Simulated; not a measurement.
# C(110) slab, H on the bottom face, stepped (132 atoms): a short ab initio trajectory, part 3 of 3

Wanted: a short trajectory of C(110) slab, H on the bottom face, stepped (132 atoms) with its pair distributions.

Kohn-Sham DFT, PBE+D3(BJ), PAW (set soft_2), plane waves.

The cell: 108 C and 24 H. The main run has no spin polarisation. Sampling is at Γ alone, for a cell whose shortest periodic width is 10 Å.

So far. Step 3 (Dynamics started at 900 K): Over the second half of 59 fs the temperature averages 1184 K with swings of 211 K r.m.s. The conserved energy stays within 0.084 meV/atom, peak to peak. From first frame to last C has the largest mean square displacement, 0.041 Å² at the end; the farthest move is 0.67 Å. The mean temperature of 1184 K lies well off the 900 K of the input, so the thermostat hasn't yet brought the run to equilibrium.

### Step 5. Single point at the last frame

The last frame is solved again with fuller output, to read the electronic structure of a thermally displaced geometry.

Contents of input.yaml:

```yaml
crystal:
  lattice:
    - [10.089, 0.0, 0.0]
    - [0.0, 10.701, 0.0]
    - [0.0, 0.0, 15.93448]
  atoms:
    - { symbol: C, position: [0.87196, 0.17091, 0.37053] }
    - { symbol: C, position: [0.00066, 0.08152, 0.36931] }
    - { symbol: C, position: [0.99597, 0.00215, 0.44895] }
    - { symbol: C, position: [0.87532, 0.25287, 0.44927] }
    - { symbol: C, position: [0.86729, 0.16583, 0.5307] }
    - { symbol: C, position: [0.99853, 0.08859, 0.52467] }
    - { symbol: C, position: [0.99293, 0.00293, 0.60608] }
    - { symbol: C, position: [0.87859, 0.24486, 0.61037] }
    - { symbol: C, position: [0.00197, 0.1185, 0.65943] }
    - { symbol: C, position: [0.12707, 0.16596, 0.37165] }
    - { symbol: C, position: [0.24739, 0.08544, 0.3705] }
    - { symbol: C, position: [0.24824, 0.00488, 0.44971] }
    - { symbol: C, position: [0.12365, 0.25338, 0.44828] }
    - { symbol: C, position: [0.12324, 0.16515, 0.52152] }
    - { symbol: C, position: [0.25504, 0.08752, 0.52396] }
    - { symbol: C, position: [0.25042, 0.99028, 0.59878] }
    - { symbol: C, position: [0.13048, 0.25856, 0.59847] }
    - { symbol: C, position: [0.11434, 0.17064, 0.6687] }
    - { symbol: C, position: [0.26236, 0.08756, 0.66374] }
    - { symbol: C, position: [0.87288, 0.5008, 0.37114] }
    - { symbol: C, position: [0.99983, 0.41706, 0.37004] }
    - { symbol: C, position: [0.99867, 0.33538, 0.44534] }
    - { symbol: C, position: [0.87724, 0.5826, 0.44841] }
    - { symbol: C, position: [0.87511, 0.50637, 0.52735] }
    - { symbol: C, position: [0.99619, 0.42245, 0.51916] }
    - { symbol: C, position: [0.99732, 0.33607, 0.60394] }
    - { symbol: C, position: [0.89578, 0.57587, 0.61186] }
    - { symbol: C, position: [0.98281, 0.45124, 0.65862] }
    - { symbol: C, position: [0.37422, 0.16702, 0.36792] }
    - { symbol: C, position: [0.49886, 0.08114, 0.37166] }
    - { symbol: C, position: [0.49842, 0.99658, 0.44843] }
    - { symbol: C, position: [0.37267, 0.2531, 0.449] }
    [... 94 atom lines left out ...]
    - { symbol: H, position: [0.62863, 0.5604, 0.31571] }
    - { symbol: H, position: [0.7508, 0.35621, 0.31312] }
    - { symbol: H, position: [0.37406, 0.88824, 0.31326] }
    - { symbol: H, position: [0.49747, 0.69003, 0.31447] }
    - { symbol: H, position: [0.62245, 0.89497, 0.31342] }
    - { symbol: H, position: [0.75212, 0.69333, 0.31347] }
kpoints:
  mp_grid: { grid: [1, 1, 1] }
hamiltonian:
  xc: pbe
  dispersion: d3bj
scf:
  occupations: { method: gaussian, width: 0.05 }
output:
  forces: true
  populations: true
  dos:
    method: { smearing: { sigma: 0.15 } }
    de: 0.1
    projected:
      site_lists:
        C: [C]
        H: [H]
        hydrogen: [108, 109, 110, 111, 112, 113, 114, 115, 116, 117, 118, 119, 120, 121, 122, 123, 124, 125, 126, 127, 128, 129, 130, 131]
  eigenvalues: true
  write_density: true
  write_potential: true
  volumetric_format: npy
  elf: true
```

On the command line:

```console
dft run input.yaml --threads 4 --pin off --max-ram 8192MiB --backend cpu --events-out ev --progress --plain --runs-dir out
```

Numbers of over 12 decimals in the logs are rounded to 6 here.

Log:

```text
[...]
Crystal: 132 atoms, lattice volume = 1720.325 Å³
Basis set: ecut = 420 eV, 33671 PW (Γ), exchange–correlation on 144×144×216 points (8 copies of the dense FFT grid, shifted against one another)
Bands: 360, of which v1, the nominal top of the filled ones, is band 228 counted from 1 (227 counted from 0)
Symmetry: 1 space group operations
[...]
k-points: 1
[...]
SCF iter   1: F=—  HF=-27440.394776 eV  |F-HF|=—  |Δ(HF+E_count)|=         —  Δρ=1.23e-2  dr2=8.39e0  ethr=1.77e-3  ⟨swp⟩=7.0  Hψ=1885  notcnv=0  defer=113
[...]
SCF iter  13: F=-27438.815492 eV  HF=-27438.815492 eV  |F-HF|=4.62e-8  |Δ(HF+E_count)|=   7.35e-9  Δρ=1.65e-6  dr2=6.88e-8  ethr=2.19e-11  ⟨swp⟩=9.0  Hψ=2386  notcnv=0
SCF 1 converged in 13 iterations: F = -27438.815492 eV  dr2 = 6.88e-8
[...]
WARN: The output density's exchange-correlation potential varies sharply where the density is thin. Do not read a vacuum level from v_tot or v_xc, or from such a field of the output density. On a cell that repeats whose density bears no net charge and no dipole along the vacuum's axis use v_es (v_loc + v_h of the components); [...]
SCF converged after 13 iterations
Free energy (F): -27438.815492 eV
[...]
Internal energy: -27438.815492 eV  (E = F + TS)
E sigma→0 (E₀):  -27438.815492 eV
Fermi energy:    2.774756 eV
[...]
--- Forces (eV/Å), atoms counted from 1 ---
  atom   1  C      1.22898937    -2.84317763     0.30608608
  atom   2  C     -0.74049328     2.59900095     0.89146802
  atom   3  C      1.14739988    -0.96220062    -0.46798029
  atom   4  C     -1.69606908    -0.59892329    -0.17954351
  atom   5  C      3.04610073     1.29213288    -0.12142788
  atom   6  C     -1.21968211    -1.30034709    -0.09311272
  atom   7  C      2.37627433     1.26713626    -0.39770243
  atom   8  C      3.05928481    -0.67301922    -1.31343842
  atom   9  C     -5.14099995    -2.47293035     0.87921235
  atom  10  C     -1.64867802     0.26211248    -1.81980747
  atom  11  C      1.20157913     0.32374636    -0.43452205
  atom  12  C      1.16618151    -1.83516889    -1.88210048
  atom  13  C      0.80460463    -0.85520715    -1.44173905
  atom  14  C      0.91762580     2.08966813     1.57062335
[...]
atom 131  H      0.18261869    -0.63063986     0.41573725
  atom 132  H     -0.27182855     0.06742139    -0.08406646
  max |Σ_I F_I| component: 3.93e-4 eV/Å
--- Band table (eV) ---
[...]
--- Löwdin populations: 132 sites ---
  site symbol       q [e]
     0      C      4.1267
     1      C      4.1226
     2      C      3.9762
[...]
131      H      0.8435
  spilling = 0.006019 (of n_electrons = 456.000000)
```

It took 63 s on 4 threads of Arm Neoverse N1, shared host; peak memory 1.9 GiB.

The program notes that the exchange-correlation potential is rough where the density is thin.

The run gave:

| Property | Result |
| --- | --- |
| free energy | -27438.8155 eV |
| free energy per atom | -207.8698 eV/atom |
| SCF cycles | 13 |
| r.m.s. force component | 1.459 eV/Å |
| longest force | 7.5 eV/Å |
| Fermi energy | 2.775 eV |
| gap (highest filled to lowest empty level) | 0.9344 eV |
| spilling of the projection | 0.006019 |

Neighbours are counted within 1.85 Å (C-C), 1.34 Å (C-H), the cutoffs taken from the dynamics.

Length of the force by element and coordination:

| element | coordination | atoms | mean length of the force (eV/Å) | spread | least | most |
| --- | --- | --- | --- | --- | --- | --- |
| C | all | 108 | 2.51 | 1.13 | 0.486 | 7.50 |
| C | 2 | 2 | 3.96 | 1.81 | 2.14 | 5.77 |
| C | 3 | 18 | 3.14 | 1.22 | 1.33 | 6.36 |
| C | 4 | 88 | 2.35 | 1.02 | 0.486 | 7.50 |
| H | all | 24 | 0.822 | 0.594 | 0.191 | 2.85 |

Löwdin charges by element and coordination (they lack the spilled electrons, 0.021 e an atom on average):

| element | coordination | atoms | mean charge (e) | spread | least | most |
| --- | --- | --- | --- | --- | --- | --- |
| C | all | 108 | -0.0095 | 0.0643 | -0.139 | 0.113 |
| C | 2 | 2 | -0.0231 | 0.0756 | -0.0987 | 0.0524 |
| C | 3 | 18 | 0.0093 | 0.0526 | -0.0806 | 0.113 |
| C | 4 | 88 | -0.013 | 0.0655 | -0.139 | 0.0535 |
| H | all | 24 | 0.157 | 0.0114 | 0.130 | 0.185 |

By region:

| region | atoms | mean length of the force (eV/Å) |
| --- | --- | --- |
| slab | 108 | 2.51 |
| hydrogen | 24 | 0.822 |

Density of states as counts of states in windows of 1 eV (from the Fermi level), total and the larger projections:

| from (eV) | to (eV) | total | C p | C s | H s | hydrogen |
| --- | --- | --- | --- | --- | --- | --- |
| -18 | -17 | 15.8 | 6.3 | 9.0 | 0.4 | 0.4 |
| -17 | -16 | 22.2 | 8.3 | 13.1 | 0.6 | 0.6 |
| -16 | -15 | 17.7 | 6.8 | 10.1 | 0.6 | 0.6 |
| -15 | -14 | 10.3 | 4.7 | 5.3 | 0.3 | 0.3 |
| -14 | -13 | 14.4 | 7.3 | 6.6 | 0.4 | 0.4 |
| -13 | -12 | 28.8 | 17.4 | 9.9 | 1.3 | 1.3 |
| -12 | -11 | 20.0 | 12.4 | 6.3 | 1.2 | 1.2 |
| -11 | -10 | 18.7 | 13.2 | 4.6 | 0.8 | 0.8 |
| -10 | -9 | 21.1 | 16.1 | 3.5 | 1.3 | 1.3 |
| -9 | -8 | 36.7 | 29.2 | 4.6 | 2.6 | 2.6 |
| -8 | -7 | 37.5 | 31.7 | 3.8 | 1.7 | 1.7 |
| -7 | -6 | 36.3 | 31.2 | 2.7 | 2.3 | 2.3 |
| -6 | -5 | 45.9 | 40.8 | 2.3 | 2.6 | 2.6 |
| -5 | -4 | 33.8 | 30.9 | 1.3 | 1.5 | 1.5 |
| -4 | -3 | 33.0 | 30.6 | 1.0 | 1.3 | 1.3 |
| -3 | -2 | 14.5 | 13.4 | 0.5 | 0.5 | 0.5 |
| -2 | -1 | 12.1 | 11.2 | 0.7 | 0.1 | 0.1 |
| -1 | 0 | 7.8 | 7.1 | 0.6 | 0.0 | 0.0 |
| 0 | 1 | 6.3 | 5.5 | 0.7 | 0.0 | 0.0 |
| 1 | 2 | 10.3 | 7.5 | 1.1 | 0.6 | 0.6 |
| 2 | 3 | 12.7 | 5.9 | 1.8 | 1.9 | 1.9 |
| 3 | 4 | 13.2 | 5.7 | 2.7 | 1.2 | 1.2 |
| 4 | 5 | 25.8 | 10.8 | 5.7 | 1.9 | 1.9 |

Between -23 and -18 eV lie 29 more states.

The levels nearest the highest filled one (over half full), pooled over k-points and spins:

| level less the highest filled one (eV) | occupation |
| --- | --- |
| -0.691 | 2 |
| -0.611 | 2 |
| -0.506 | 2 |
| -0.389 | 2 |
| -0.253 | 2 |
| 0 | 2 |
| 0.934 | 0 |
| 1.17 | 0 |
| 1.36 | 0 |
| 1.51 | 0 |
| 1.73 | 0 |
| 1.95 | 0 |

Planar average of the electrostatic potential energy along the normal, with the Fermi level as zero, after a running mean with a triangular window 4 Å wide at its base:

| height (Å) | potential energy (eV) |
| --- | --- |
| 0.0 | 3.79 |
| 0.4 | 3.64 |
| 0.9 | 3.49 |
| 1.3 | 3.34 |
| 1.8 | 3.18 |
| 2.2 | 3.02 |
| 2.7 | 2.83 |
| 3.1 | 2.46 |
| 3.5 | 1.78 |
| 4.1 | -0.14 |
| 4.6 | -2.29 |
| 5.0 | -4.73 |
| 5.5 | -7.38 |
| 5.9 | -9.62 |
| 6.3 | -10.85 |
| 6.8 | -11.82 |
| 7.2 | -12.24 |
| 7.7 | -11.99 |
| 8.1 | -12.07 |
| 8.6 | -12.08 |
| 9.0 | -11.50 |
| 9.4 | -10.80 |
| 9.9 | -9.35 |
| 10.3 | -6.86 |
| 10.8 | -4.01 |
| 11.2 | -1.06 |
| 11.7 | 1.54 |
| 12.2 | 3.67 |
| 12.7 | 4.41 |
| 13.1 | 4.62 |
| 13.6 | 4.56 |
| 14.0 | 4.44 |
| 14.5 | 4.29 |
| 14.9 | 4.14 |
| 15.3 | 3.99 |
| 15.8 | 3.84 |

Electrostatic potential energy in the cb plane at fractional x = 0.001, with atoms of C and H within 0.2 Å of it. With pseudopotentials it is smooth inside the atoms' cores, unlike the true potential.

Ten even steps from '0' (-60 eV) to '9' (8 eV), each cell a mean:
```
99999999999998899862268986226999999999999999
99999999999999999988789998788999999999999999
99999999999999999999999999999999999999999999
99999999999999999999998899987689999999999999
99999999999999875789985468861048999999999999
99999999999999720278860037861158999999999999
99999999999996420365562256446789999999999999
99999999999985477740057874005899999999999999
99999999999999899851168985227999999999999999
99999999999999999987789998788999999999999999
99999999999999999999999999999999999999999999
99999999999999998999998899987689999999999999
99999999999999864689874478861048999999999999
99999999999999720178850048862148999999999999
99999999999986531364562256456789999999999999
99999999999984477730057873005899999999999999
99999999999998899851268985127999999999999999
99999999999999999987889998788999999999999999
99999999999999999999999999999999999999999999
99999999999999999999998889987689999999999999
99999999999999865689985468861038999999999999
99999999999999720278861027861048999999999999
99999999999986531365463246446689999999999999
99999999999984477740047874005899999999999999
```
Columns run along c (15.9 Å; values clipped at the 3rd and 97th percentile), rows up along b (10.7 Å). Atoms in or near the plane, at fractional coordinates: C at (0.37, 0.08), C at (0.45, 0.00), C at (0.52, 0.09), C at (0.61, 0.00), C at (0.66, 0.12), C at (0.37, 0.42), C at (0.45, 0.34), C at (0.52, 0.42), C at (0.60, 0.34), C at (0.66, 0.45), C at (0.37, 0.75), C at (0.45, 0.67), C at (0.52, 0.75), C at (0.60, 0.67) and more.

Valence density in the cb plane at fractional x = 0.001, with atoms of C and H within 0.2 Å of it. It is the smooth field of the valence electrons, not physical close to the nuclei.

Values in e/Å³, 13 rows by 16 columns, each cell a mean:
```
0.0 0.0 0.0 0.0 0.1 0.2 0.4 1.0 0.2 0.9 0.5 0.0 0.0 0.0 0.0 0.0
0.0 0.0 0.0 0.0 0.0 0.1 0.2 0.2 0.2 0.2 0.4 0.1 0.0 0.0 0.0 0.0
0.0 0.0 0.0 0.0 0.1 0.7 0.7 0.4 1.2 0.5 1.4 0.5 0.0 0.0 0.0 0.0
0.0 0.0 0.0 0.0 0.3 1.7 1.5 1.4 1.5 1.3 1.3 0.2 0.0 0.0 0.0 0.0
0.0 0.0 0.0 0.0 0.1 0.5 0.8 1.4 0.4 1.3 0.7 0.0 0.0 0.0 0.0 0.0
0.0 0.0 0.0 0.0 0.0 0.1 0.2 0.3 0.1 0.4 0.3 0.1 0.0 0.0 0.0 0.0
0.0 0.0 0.0 0.0 0.0 0.4 0.5 0.2 0.7 0.3 1.1 0.4 0.0 0.0 0.0 0.0
0.0 0.0 0.0 0.0 0.2 1.4 1.5 1.1 1.6 0.9 1.4 0.3 0.0 0.0 0.0 0.0
0.0 0.0 0.0 0.0 0.3 0.9 1.2 1.6 0.7 1.5 0.8 0.1 0.0 0.0 0.0 0.0
0.0 0.0 0.0 0.0 0.0 0.1 0.3 0.6 0.1 0.6 0.3 0.0 0.0 0.0 0.0 0.0
0.0 0.0 0.0 0.0 0.0 0.2 0.3 0.2 0.4 0.2 0.8 0.3 0.0 0.0 0.0 0.0
0.0 0.0 0.0 0.0 0.1 1.0 1.1 0.6 1.5 0.7 1.5 0.5 0.0 0.0 0.0 0.0
0.0 0.0 0.0 0.0 0.3 1.5 1.4 1.6 1.2 1.5 1.1 0.1 0.0 0.0 0.0 0.0
```
Columns run along c (15.9 Å), rows up along b (10.7 Å). Atoms in or near the plane, at fractional coordinates: C at (0.37, 0.08), C at (0.45, 0.00), C at (0.52, 0.09), C at (0.61, 0.00), C at (0.66, 0.12), C at (0.37, 0.42), C at (0.45, 0.34), C at (0.52, 0.42), C at (0.60, 0.34), C at (0.66, 0.45), C at (0.37, 0.75), C at (0.45, 0.67), C at (0.52, 0.75), C at (0.60, 0.67) and more.

Mean Löwdin charges: C -0.01, H +0.16 e (they miss 0.60 % of the electrons, so they add up to more than the cell's charge). Charges this small depend on the projection, at times even in sign. The largest share in the top eV of filled states is C p (93 % of the projected weight), and in the lowest eV of empty states C p (88 % of the projected weight). The potential slopes across the vacuum by 0.34 eV/Å: the slab bears a dipole, and with periodic images along the normal there is no flat vacuum level to read.

The surroundings of C37, which has 3 bonded neighbours where the commonest count for C is 4, nearest first, numbered as they follow in the input and with coordinates relative to it.

| atom | x | y | z | distance (Å) | bonds | Löwdin charge (e) | Fx | Fy | Fz (eV/Å) |
| --- | --- | --- | --- | --- | --- | --- | --- | --- | --- |
| C37 | 0.00 | 0.00 | 0.00 | 0.00 | 3 | -0.05 | -0.97 | 1.51 | -0.09 |
| C19 | -1.35 | -0.39 | 0.06 | 1.41 | 3 | 0.03 | 0.72 | 0.38 | 1.06 |
| C36 | -0.02 | 1.36 | -0.79 | 1.57 | 4 | 0.05 | -1.53 | -2.62 | -2.64 |
| C35 | 0.97 | -1.24 | -0.93 | 1.83 | 4 | 0.03 | -1.20 | -0.05 | 0.70 |
| C33 | -0.10 | 0.47 | -2.20 | 2.25 | 4 | 0.03 | -2.99 | -0.07 | 1.02 |
| C16 | -1.47 | -1.43 | -0.98 | 2.28 | 4 | 0.03 | 1.79 | 1.95 | 1.43 |
| C99 | -0.14 | -2.28 | -0.95 | 2.47 | 4 | 0.04 | 0.00 | -0.87 | 0.05 |
| C34 | 1.06 | -0.51 | -2.26 | 2.55 | 4 | 0.03 | -0.69 | 5.12 | 5.43 |
| C15 | -1.43 | -0.39 | -2.17 | 2.63 | 4 | 0.01 | -0.76 | -0.58 | -0.19 |
| C44 | -1.47 | 2.14 | -0.93 | 2.75 | 4 | 0.03 | 3.84 | 0.57 | 1.01 |
| C71 | 1.03 | 2.46 | -0.83 | 2.79 | 4 | 0.02 | -1.22 | -0.07 | -0.36 |
| C18 | -2.85 | 0.50 | 0.14 | 2.89 | 3 | -0.01 | 6.32 | -0.34 | 0.66 |
| C61 | 2.24 | 0.51 | -2.00 | 3.05 | 4 | -0.01 | 2.82 | -1.88 | -0.93 |
| C64 | 2.40 | 1.76 | -0.84 | 3.09 | 3 | 0.11 | -3.02 | -2.95 | -0.59 |
| C108 | 2.30 | -2.01 | -0.90 | 3.19 | 3 | 0.08 | -2.09 | -2.23 | -0.32 |
| C17 | -2.68 | 1.44 | -0.98 | 3.20 | 4 | 0.04 | -3.41 | -0.84 | 1.46 |

The column of bonds counts only the pairs C-C within 1.85 Å, C-H within 1.34 Å; other neighbours, such as metal atoms beside each other in a compound, aren't counted, and periodic images can show an atom twice.

### Step 6. Outcome

| Property | Result |
| --- | --- |
| mean temperature, second half | 1184 K |
| temperature swing, second half | 211.3 K |
| slope of the conserved energy against time, by least squares | -0.0173 meV/atom/ps |
| free energy per atom | -207.8698 eV/atom |
| r.m.s. force component | 1.459 eV/Å |
| gap (highest filled to lowest empty level) | 0.9344 eV |
| wall time of the 3 DFT runs | 32 min |

What this shows: Over the second half of 59 fs the temperature averages 1184 K with swings of 211 K r.m.s. The conserved energy stays within 0.084 meV/atom, peak to peak. The mean temperature of 1184 K lies well off the 900 K of the input, so the thermostat hasn't yet brought the run to equilibrium. The count of bonds goes from 213 in the first frame to 217 in the last, by one set of cutoffs: 1 pairs passed out of them and 5 came within. The run spans 0.06 ps, too short for its means to be equilibrium values. With the cutoffs above, 81 % of C atoms have 4 and all H atoms have 1 bonded neighbour. Filled and empty levels are parted by 0.934 eV at Γ alone; the mesh holds the band edges only if they fold onto it, so the gap at this level can be narrower or closed, and states at the surface or the caps may set it.

**Limits.** The slab bears a dipole and has periodic images along its normal, so a spurious field crosses the vacuum.

[Logs are printed without paths, hosts, clocks, repeated set-up lines and the standing remarks that a program may print on its own settings, such as how far it seeks lower states.]

[Hosts, paths, dates, database ids (printed as entryN), source tags and the programs' standing remarks are cut or masked in the printed files.]
